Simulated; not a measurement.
# What NaSe (Fm-3m) distorts into

Aim: this structure of NaSe (Fm-3m) is to be tested for unstable modes, and one is followed downhill.

Method: DFT PBEsol, scalar-relativistic, plane waves, PAW; PAW set soft_1.

### Step 1. The starting structure

It takes space group Fm-3m (No. 225, cubic). Conventional cell: a = 5.870 Å, b = 5.870 Å, c = 5.870 Å, α = 90.00°, β = 90.00°, γ = 90.00°. Nearest to Na lie 6 Se at 2.94 Å. Nearest to Se lie 6 Na at 2.94 Å. Farther neighbours and most contacts between anions are not listed.

### Step 2. Phonons on a q mesh

The cell comes from relaxations at this level that are not shown. Stability and thermal properties need the whole zone. Linear response on a 4×4×4 q mesh gives force constants as far as a supercell of that size would.

Contents of input.yaml:

```yaml
crystal:
  lattice:
    - [0.0, 2.9350371074, 2.9350371074]
    - [2.9350371074, 0.0, 2.9350371074]
    - [2.9350371074, 2.9350371074, 0.0]
  atoms:
    - { symbol: Na, position: [0.0, 0.0, 0.0] }
    - { symbol: Se, position: [0.5, 0.5, 0.5], spin: 0.74 }
kpoints:
  mp_grid: { grid: [12, 12, 12] }
hamiltonian:
  xc: pbesol
  pseudopotentials: { kind: paw, paw: { folder: soft_1 }, xc_functional: pbe }
scf:
  occupations: { method: gaussian, width: 0.15 }
output:
  eigenvalues: true
  populations: true
magnetization:
  spin_polarized: true
phonons:
  method: dfpt
  qmesh: [4, 4, 4]
  temperatures: { t_max: 1000, t_step: 50 }
  qpath:
    path:
      - [[0.0, 0.0, 0.0], [0.5, 0.0, 0.5], [0.625, 0.25, 0.625]]
      - [[0.375, 0.375, 0.75], [0.0, 0.0, 0.0], [0.5, 0.5, 0.5], [0.5, 0.25, 0.75], [0.5, 0.0, 0.5]]
    npoints: 10
```

Started as:

```console
> dft run input.yaml --threads 4 --pin off --max-ram 10240MiB --backend cpu --events-out ev --progress --plain --runs-dir out
```

Numbers of over 12 decimals in the logs are rounded to 6 here.

The program printed:

```text
Engine: dft, aarch64-unknown-linux-gnu
Pseudopotentials: kind: paw
Pseudopotential: Na, paw, valence charge 9, recommended cutoff 420 eV (normal), soft_1/Na.paw
Pseudopotential: Se, paw, valence charge 16, recommended cutoff 420 eV (normal), soft_1/Se.paw
Functional definition: PBEsol
  exchange = pbesol_x
  correlation = pbesol_c
Crystal: 2 atoms, lattice volume = 50.567 Å³
Basis set: ecut = 420 eV, 965 PW (Γ), exchange–correlation on 60×60×60 points (8 copies of the dense FFT grid, shifted against one another)
Bands: 17, of which v1, the nominal top of the filled ones, is band 13 counted from 1 (12 counted from 0)
Symmetry: 48 space group operations
Space group: Fm-3m (ITA 225), of the structure as read, at distance tolerance 3.7e-5 Å
Magnetic group: BNS 225.116 (UNI 1618), of the structure as read, at distance tolerance 3.7e-5 Å
k-points: 72 of 1728
Non-local potential: Na, projectors of the file, l = 0: 3, l = 1: 2, l = 2: 1
Non-local potential: Se, projectors of the file, l = 0: 2, l = 1: 2, l = 2: 3, l = 3: 1
PAW form: soft (Blöchl's): semilocal exchange-correlation on the pseudo side does not see the compensation charge
PAW frozen core: Na, regenerated for the run's functional, and the local potential with it (the file was generated under x = pbe(κ = 0.804, μ = 0.219515), c = pbe(β = 0.066725))
PAW frozen core: Se, regenerated for the run's functional, and the local potential with it (the file was generated under x = pbe(κ = 0.804, μ = 0.219515), c = pbe(β = 0.066725))
PAW one-centre angular grid: Na, 110 points (default); XC on 64 Gauss nodes
PAW one-centre angular grid: Se, 590 points (default); XC on 64 Gauss nodes
Initial density: superposition of atomic densities (chi_scale 0.1, normalization cell, long waves kept (reshape's long-wave potential 0.00 eV rms))
Starting moments: Σ|m| = 0.74 μB on 1 of 2 sites
Initial wavefunctions: pseudopotential atomic-orbital guess
Functional: x = pbesol(κ = 0.804, μ = 0.123457), c = pbesol(β = 0.046)
SCF 1 converged in 19 iterations: F = -6900.837769 eV  dr2 = 7.03e-10
  greatest PAW one-centre occupation: 1.000 electrons in one spin orbital (limit 2), on the Se atom at site 1 (counted from 0), in its partial waves of l = 2
a single point of the input's cell can leave the moments in the input for a lower state (scf.lower_state_search): this run first made a single point of its cell. This run's own SCFs start from the density of the state that the single point found, with the moments in the input. The single point stayed on the moments in the input.
Initial density: read from a saved state, or passed on in memory by an earlier SCF of this step, an earlier step, the calling program or the single point that the run made first
Stability of the state it starts from, as read at its close in the collinear treatment: not read negative (Ritz values of 1 − χ₀K, real part plus size of imaginary part, from 0.55 to 0.89, by its mixing steps under the symmetry group of the SCF that read it); its run was given moments
Starting moments: Σ|m| = 0.74 μB on 1 of 2 sites; this step starts from the density that it was given
iter 1 solved again at ethr=1.27e-6 eV; its pass at ethr=3.10e-3 eV (dr2=3.17e-4 eV) is discarded
SCF iter   1: F=—  HF=-6900.837769 eV  |F-HF|=—  |Δ(HF+E_count)|=         —  Δρ=9.00e-7 (↑9.00e-7 ↓8.43e-7)  dr2=6.96e-10  dr2_m=9.79e-11  M=0.914 μB ∫|m|=0.932 μB  β_m=0.30  ethr=1.27e-6  ⟨swp⟩=2.9  Hψ=17310  notcnv=0
eigensolver tolerance schedule: the retry pair's looser diagonalisation over-reported the residual by 455747.33 of it (diagonalisation noise at an unbounded share of the residual, at the tolerance the schedule requests for it); recorded, not acted on — ethr = c·dr2/N_el stays at c = 1.0e-1
preconditioner: auto → Kerker (q_TF=auto, 2.426 Å⁻¹)  [metal: Δε(μ)=0.018 eV  Ē_g=11.187 eV  σ=0.150 eV  W_gap=0.07  n_scr=14 (ndim 8)  ℏωp=13.8 eV  f_vac=0.008  D(μ)=2.07/eV (n_scr^D=14)]
spin=Collinear: Kerker preconditioning applied to the charge; magnetization (m = ρ↑ − ρ↓) channel mixes plain (no charge-response kernel on spin).
SCF iter   2: F=—  HF=-6900.837769 eV  |F-HF|=—  |Δ(HF+E_count)|=   4.48e-7  Δρ=6.31e-7 (↑4.11e-7 ↓6.31e-7)  dr2=4.64e-10  dr2_m=5.89e-11  M=0.914 μB ∫|m|=0.932 μB  β_m=0.42  ethr=2.78e-12  ⟨swp⟩=4.0  Hψ=6524  notcnv=0
SCF iter   3: F=—  HF=-6900.837769 eV  |F-HF|=—  |Δ(HF+E_count)|=  2.73e-12  Δρ=4.71e-7 (↑2.99e-7 ↓4.71e-7)  dr2=2.25e-10  dr2_m=4.06e-11  M=0.914 μB ∫|m|=0.932 μB  β_m=0.71  ethr=1.86e-12  ⟨swp⟩=2.0  Hψ=4070  notcnv=0
SCF iter   4: F=—  HF=-6900.837769 eV  |F-HF|=—  |Δ(HF+E_count)|=  9.73e-11  Δρ=2.18e-7 (↑1.48e-7 ↓2.18e-7)  dr2=4.15e-11  dr2_m=1.05e-11  M=0.914 μB ∫|m|=0.932 μB  β_m=0.81  ethr=1.00e-12  ⟨swp⟩=2.5  Hψ=3308  notcnv=0
SCF iter   5: F=-6900.837769 eV  HF=-6900.837769 eV  |F-HF|=9.09e-13  |Δ(HF+E_count)|=  2.91e-11  Δρ=4.71e-8 (↑4.71e-8 ↓4.18e-8)  dr2=1.94e-12  dr2_m=5.61e-13  M=0.914 μB ∫|m|=0.932 μB  ethr=1.00e-12  ⟨swp⟩=3.9  Hψ=10292  notcnv=0
SCF 2 converged in 5 iterations: F = -6900.837769 eV  dr2 = 1.94e-12
iter 1 solved again at ethr=1.27e-6 eV; its pass at ethr=3.10e-3 eV (dr2=3.18e-4 eV) is discarded
SCF iter   1: F=—  HF=-6900.837769 eV  |F-HF|=—  |Δ(HF+E_count)|=         —  Δρ=5.62e-7 (↑5.62e-7 ↓4.79e-7)  dr2=4.00e-10  dr2_m=3.48e-11  M=0.914 μB ∫|m|=0.932 μB  β_m=0.30  ethr=1.27e-6  ⟨swp⟩=2.9  Hψ=17309  notcnv=0
eigensolver tolerance schedule: the retry pair's looser diagonalisation over-reported the residual by 794510.38 of it (diagonalisation noise at an unbounded share of the residual, at the tolerance the schedule requests for it); recorded, not acted on — ethr = c·dr2/N_el stays at c = 1.0e-1
spin=Collinear: Kerker preconditioning applied to the charge; magnetization (m = ρ↑ − ρ↓) channel mixes plain (no charge-response kernel on spin).
SCF iter   2: F=—  HF=-6900.837769 eV  |F-HF|=—  |Δ(HF+E_count)|=   3.70e-7  Δρ=1.52e-7 (↑1.44e-7 ↓1.52e-7)  dr2=1.94e-11  dr2_m=3.62e-12  M=0.914 μB ∫|m|=0.932 μB  β_m=0.27  ethr=1.60e-12  ⟨swp⟩=4.0  Hψ=6607  notcnv=0
SCF iter   3: F=—  HF=-6900.837769 eV  |F-HF|=—  |Δ(HF+E_count)|=  1.82e-12  Δρ=1.20e-7 (↑1.08e-7 ↓1.20e-7)  dr2=1.16e-11  dr2_m=2.24e-12  M=0.914 μB ∫|m|=0.932 μB  β_m=0.63  ethr=1.00e-12  ⟨swp⟩=3.5  Hψ=7243  notcnv=0
SCF iter   4: F=-6900.837769 eV  HF=-6900.837769 eV  |F-HF|=2.73e-12  |Δ(HF+E_count)|=    0.00e0  Δρ=6.27e-8 (↑5.22e-8 ↓6.27e-8)  dr2=3.75e-12  dr2_m=5.82e-13  M=0.914 μB ∫|m|=0.932 μB  ethr=1.00e-12  ⟨swp⟩=2.0  Hψ=4827  notcnv=0
SCF 3 converged in 4 iterations: F = -6900.837769 eV  dr2 = 3.75e-12
phonons: the bands overlap, so this run is a metal and interpolates without the dipole-dipole term. If the crystal is really an insulator or semiconductor, its LO-TO splitting is missing
NSCF: frozen V_eff on 72 k-points
NSCF: frozen V_eff on 163 k-points
DFPT response loops at q = (0, 0, 0) (fractional): preconditioner auto → Kerker (q_TF=auto, 2.426 Å⁻¹) (partly filled bands, converged f_vac=0.008); β = 1.00, the filter's whole step (`scf.mixing.beta` (0.30) is not read by the response loops under this deck's `scf.mixing.preconditioner`; to damp them name `kerker` or `kerker_dos`, under which they read `scf.mixing.beta`, and type it under 1.00, their step now; both keys bind the ground state too); Broyden in place of MSR1
NSCF: frozen V_eff on 1872 k-points
DFPT response loops at q = (0, 0, 0.25) (fractional): mixed as the last ones told, above
NSCF: frozen V_eff on 952 k-points
DFPT response loops at q = (0, 0, -0.5) (fractional): mixed as the last ones told, above
NSCF: frozen V_eff on 1020 k-points
DFPT response loops at q = (0, 0.25, 0.25) (fractional): mixed as the last ones told, above
NSCF: frozen V_eff on 3456 k-points
DFPT response loops at q = (0, 0.25, -0.5) (fractional): mixed as the last ones told, above
NSCF: frozen V_eff on 1872 k-points
DFPT response loops at q = (0, 0.25, -0.25) (fractional): mixed as the last ones told, above
NSCF: frozen V_eff on 560 k-points
DFPT response loops at q = (0, -0.5, -0.5) (fractional): mixed as the last ones told, above
NSCF: frozen V_eff on 1020 k-points
DFPT response loops at q = (0.25, -0.5, -0.25) (fractional): mixed as the last ones told, above
SCF converged after 5 iterations
Magnetization: 0.9142 μB (12.9571 up, 12.0429 down)
Absolute magnetization: 0.9188 μB (∫|ρ↑−ρ↓|, with the PAW one-centre terms)
Spin contamination: 0.0015 ħ² per cell (⟨S²⟩ above its minimum at these occupations)
Per-site moments (μB) at R_I (Å): [(0.017678, 1.210703), (0.674833, 1.210703)]
Free energy (F): -6900.837769 eV
Harris-Foulkes:  -6900.837769 eV  (|F-HF|=9.09e-13)
Internal energy: -6900.814453 eV  (E = F + TS)
E sigma→0 (E₀):  -6900.826111 eV
Entropy (-TS):   -0.023316 eV (-11.658 meV/atom)
Fermi energy:    3.433265 eV
--- Per-component energies (eV) ---
  E_band       = -637.611858
  E_kinetic    = 223.670363
  E_local      = -4199.567013  (includes V_loc(G=0)·N_el)
  E_nonlocal   = -73.537017
  E_hartree    = 1917.973092
  E_xc         = -120.180921
  E_vxc        = -136.372269  (∫ρ·V_xc dr)
  E_paw        = -2370.187930  (= ΣΔE_a)
  E_vpaw       = -287.751735  (= ΣTr[D̂ρ^β])
  E_aug_tail   = -0.000351  (compensation charges beyond the density's cutoff)
  E_ewald      = -2280.047822
  E_core_change = 1.063146  (= ΣΔE_core)
  E_smearing   = -0.023316  (= −TS)
  E_closure    = 0.000000  (closes the sum)
  Σ components = -6900.837769   (vs F -6900.837769, Δ=0.00e0)
--- Band table (eV; the first three rows and the last of 144) ---
  k-point 0 ↑: bands = [... 9 lower, -8.5048, 3.5170, 3.5170, 3.5170, 7.2507, 11.9740, 11.9740, 11.9740]
  k-point 1 ↑: bands = [... 9 lower, -8.4735, 3.2076, 3.4869, 3.4869, 7.5731, 11.7137, 12.0798, 12.0798]
  k-point 2 ↑: bands = [... 9 lower, -8.3860, 2.5299, 3.4071, 3.4071, 8.2188, 11.4008, 12.2798, 12.2798]
  k-point 71 ↓: bands = [... 9 lower, -7.1514, 2.1830, 2.1830, 2.8806, 10.5271, 11.6906, 11.6906, 12.6296]
--- Phonons (Γ-DFPT): 2 representative perturbations + reference (Σ response iterations 6) ---
  ASR residual: 5.522e-5 → 0.000e0 eV/Å²; symmetrization residual: 2.671e-7 eV/Å²
  ASR residual per site (eV/Å²): 5.52e-5 2.05e-6
  Γ frequencies (cm⁻¹): 0.00 0.00 0.00 171.06 171.06 171.06
--- Phonons (arbitrary-q DFPT): 8 irreducible q on the 4×4×4 mesh ---
  q = [0.0000, 0.0000, 0.0000] (star 1, of the zone-centre solve; hermiticity 2.79e-7, symmetrization 1.87e-11): -0.00 -0.00 0.00 171.06 171.06 171.06
  q = [0.0000, 0.0000, 0.2500] (star 8, 2 solved perturbations on 936 of 1728 k-point pairs; hermiticity 1.58e-7, symmetrization 1.79e-11): 41.94 45.49 45.49 159.42 160.52 160.52
  q = [0.0000, 0.0000, -0.5000] (star 4, 2 solved perturbations on 476 of 1728 k-point pairs; hermiticity 8.23e-13, symmetrization 5.44e-12): 72.68 72.68 75.02 145.55 145.55 146.03
  q = [0.0000, 0.2500, 0.2500] (star 6, 4 solved perturbations in 1608 linear systems a pass and spin channel, the states on 510 of 1728 k-point pairs; hermiticity 1.47e-6, symmetrization 1.77e-12): -39.21 -39.21 65.93 149.41 173.91 173.91
  q = [0.0000, 0.2500, -0.5000] (star 24, 4 solved perturbations in 5328 linear systems a pass and spin channel, the states on 1728 of 1728 k-point pairs; hermiticity 2.95e-6, symmetrization 3.18e-12): -34.05 28.59 37.42 162.69 164.77 170.00
  q = [0.0000, 0.2500, -0.2500] (star 12, 4 solved perturbations in 2892 linear systems a pass and spin channel, the states on 936 of 1728 k-point pairs; hermiticity 1.96e-6, symmetrization 1.59e-12): -54.48 67.77 68.11 146.13 147.50 177.04
  q = [0.0000, -0.5000, -0.5000] (star 3, 4 solved perturbations in 886 linear systems a pass and spin channel, the states on 280 of 1728 k-point pairs; hermiticity 9.35e-7, symmetrization 1.66e-12): -32.13 -32.13 -30.23 176.19 176.19 183.27
  q = [0.2500, -0.5000, -0.2500] (star 6, 4 solved perturbations in 1544 linear systems a pass and spin channel, the states on 510 of 1728 k-point pairs; hermiticity 1.62e-6, symmetrization 2.43e-12): -45.21 -45.21 44.80 147.34 179.56 179.56
  sum rule: each row above includes the acoustic sum rule's correction from the zone centre's row sums; it moved no ω² by more than (0.81 cm⁻¹)²
  mesh force constants: q→R imaginary residual 7.91e-18; ASR residual 5.522e-5 → 0.000e0 eV/Å²; symmetrization residual 2.665e-15 eV/Å²
  interpolated dispersion: 62 rows × 6 modes
  density of states and harmonic sums: on the 20×20×20 q-mesh, interpolated from the force constants of a 4×4×4 supercell (no non-analytic term)
  largest difference from the sums on the solved wave vectors: F 1.78e-2 eV, S 2.71e-5 and C_V 9.30e-6 eV/K
  zero-point energy: 0.035678 eV/cell   skipped modes (ω ≤ 0): 321, of them read as no rigid motion or as one in doubt: 318 (1.233e0 modes/cell left out, lowest -54.48 cm⁻¹)   left out of the sums: 2.05e-1 of the cell's modes: C_V's classical limit lies that fraction below 3 k_B per atom; for a crystal, a wire or a layer, F and S can be off by more, and a phonons.interpolated_qmesh denser along its periods is the remedy for the sampling
--- Löwdin populations: 2 sites ---
  site symbol       q [e]    m [muB]
     0     Na      8.3866    -0.0148
     1     Se     16.5729     0.9301
  spilling = 0.001619 (of n_electrons = 25.000000)
```

Run time: 11 min. Hardware: 4 threads of Arm Neoverse V1, shared host; peak memory 5.7 GiB; 42 min of CPU time.

Numbers from this step:

* magnetization: 0.9142 μB
* absolute magnetization: 0.9188 μB
* site moments: 0.01768, 0.6748 μB
* volume per atom: 25.28 Å³
* gap on the k-mesh: 0 eV
* sum-rule residual before enforcement: 5.52e-5 eV/Å²
* lowest frequency on the path: -54.83 cm⁻¹
* point group: m-3m
* highest frequency on the path or at a solved wavevector: 183.3 cm⁻¹
* highest optical mode at the zone centre (no LO-TO term): 171.1 cm⁻¹
* lowest optical zone-centre mode: 171.1 cm⁻¹
* lowest mode on the q mesh (acoustic modes at Γ apart): -54.48 cm⁻¹

Frequencies (cm⁻¹) solved at each irreducible wavevector; negative means imaginary. Frequencies by wavevector, by row:

```csv
q in reciprocal lattice units,star,mode 1,mode 2,mode 3,mode 4,mode 5,mode 6
0 0 0,1,0,0,0,171.1,171.1,171.1
0 0 0.25,8,41.9,45.5,45.5,159.4,160.5,160.5
0 0 -0.5,4,72.7,72.7,75,145.6,145.6,146
0 0.25 0.25,6,-39.2,-39.2,65.9,149.4,173.9,173.9
0 0.25 -0.5,24,-34,28.6,37.4,162.7,164.8,170
0 0.25 -0.25,12,-54.5,67.8,68.1,146.1,147.5,177
0 -0.5 -0.5,3,-32.1,-32.1,-30.2,176.2,176.2,183.3
0.25 -0.5 -0.25,6,-45.2,-45.2,44.8,147.3,179.6,179.6
```

Interpolated from a 4×4×4 q mesh. Phonon branches along the path, in cm⁻¹:

```csv
point,branch 1,branch 2,branch 3,branch 4,branch 5,branch 6
Γ,0,0,0,171,171,171
halfway,-39,-39,66,149,174,174
X,-32,-32,-30,176,176,183
halfway,-36,-32,-25,173,173,183
U,-46,-14,26,164,166,181
jump to K,-46,-14,26,164,166,181
halfway,-49,66,67,149,150,175
Γ,0,0,0,171,171,171
halfway,42,46,46,159,160,160
L,73,73,75,146,146,146
halfway,-27,33,63,146,166,168
W,-45,-45,45,147,180,180
halfway,-39,-38,12,164,177,182
X,-32,-32,-30,176,176,183
```

The phonon branches as a text plot (rows in cm⁻¹):

```
    178 |      *******************                      *********
    168 |******  *     ****       **********          **      *
    158 |  *    *          *     ***       ***      **      **
    149 |   ****            *****             **************
    139 |
    129 |
    119 |
    109 |
     99 |
     89 |
     79 |                                        *
     69 |    ***             ****              *******
     59 |   *               *    *            *    ** **
     49 |       *           *     **        **       *  ***
     39 |  *               *      **       **       *      *
     30 |        *        **        *     **          *     **
     20 | *              *           *   **          *
     10 |                            *  **             *
      0 |*                            **
    -10 | *       **    * *          *
    -20 |  *           * *          *                         *
    -30 |   *       *****         **                  * *      **
    -40 |    *******   ***       *                     *** ****
    -50 |                 *******                        ***
         Γ           X  U|K            Γ         L        W     X
```

Symmetry leaves 8 wavevectors to solve. The lowest mode among them, the acoustic zeros apart, lies at q = (0, 0.25, -0.25) and is imaginary, 54.5i cm⁻¹, so the energy falls along it.

### Step 3. The mode frozen in, largest atomic shift 0 Å

The mode followed lies at q = (0.25, -0.5, -0.25) with frequency 45.2i cm⁻¹ and is 2-fold degenerate, one of the unstable modes though not the softest. At small amplitude the distorted cell has space group no. 72 by a symmetry search on the positions. The undistorted cell that holds it gives the zero of energy on the same k mesh.

System of this step: NaSe. It takes space group Fm-3m (No. 225, cubic). The conventional cell has a = 5.870 Å, b = 5.870 Å, c = 5.870 Å, α = 90.00°, β = 90.00°, γ = 90.00°. Nearest to Na lie 6 Se at 2.94 Å. Nearest to Se lie 6 Na at 2.94 Å. Farther neighbours and most contacts between anions are not listed.

input.yaml, the sections that differ from step 2:

```yaml
crystal:
  lattice:
    - [0.0, 0.0, -5.8700742149]
    - [5.8700742149, 0.0, 0.0]
    - [2.9350371074, -5.8700742149, -2.9350371074]
  atoms:
    - { symbol: Na, position: [0.5, 0.5, 0.0] }
    - { symbol: Na, position: [0.0, 0.0, 0.0] }
    - { symbol: Na, position: [0.25, 0.75, 0.5] }
    - { symbol: Na, position: [0.75, 0.25, 0.5] }
    - { symbol: Se, position: [0.5, 0.0, 0.0], spin: 0.74 }
    - { symbol: Se, position: [0.0, 0.5, 0.0], spin: 0.74 }
    - { symbol: Se, position: [0.25, 0.25, 0.5], spin: 0.74 }
    - { symbol: Se, position: [0.75, 0.75, 0.5], spin: 0.74 }
kpoints:
  mp_grid: { grid: [8, 8, 8] }
output:
  forces: true
  stress: true
  eigenvalues: true
  populations: true
# hamiltonian, scf, magnetization: as in step 2
# phonons: removed
```

The program printed:

```text
[...]
Crystal: 8 atoms, lattice volume = 202.270 Å³
Basis set: ecut = 420 eV, 3931 PW (Γ), exchange–correlation on 80×80×100 points (8 copies of the dense FFT grid, shifted against one another)
Bands: 62, of which v1, the nominal top of the filled ones, is band 50 counted from 1 (49 counted from 0)
Symmetry: 64 space group operations
[...]
--- Löwdin populations: 8 sites ---
  site symbol       q [e]    m [muB]
     0     Na      8.3865    -0.0147
     1     Na      8.3865    -0.0147
     2     Na      8.3865    -0.0147
     3     Na      8.3865    -0.0147
     4     Se     16.5731     0.9309
     5     Se     16.5731     0.9309
     6     Se     16.5731     0.9309
     7     Se     16.5731     0.9309
  spilling = 0.001619 (of n_electrons = 100.000000)
[key lines of the parts left out:]
SCF converged after 19 iterations
Magnetization: 3.6606 μB (51.8303 up, 48.1697 down)
Free energy (F): -27603.350796 eV
Fermi energy:    3.434836 eV
P = ⅓ Tr σ = -0.0044 GPa (-0.044 kbar)
```

It took 40 s on 4 threads; peak memory 1.2 GiB.

This step gave:

* magnetization: 3.661 μB
* absolute magnetization: 3.678 μB
* site moments: 0.01773, 0.01773, 0.01773, 0.01773, 0.6754, 0.6754, 0.6754, 0.6754 μB
* pressure: -0.004378 GPa
* energy from the undistorted cell: 0 meV/atom

The cell carries a net spin moment of 3.66 μB and an absolute one of 3.68 μB.

(Continued in part 2 of 2.)

[Logs are printed without paths, hosts, clocks, repeated set-up lines and the standing remarks that a program may print on its own settings, such as how far it seeks lower states.]

[Hosts, paths, dates, database ids (printed as entryN), source tags and the programs' standing remarks are cut or masked in the printed files.]
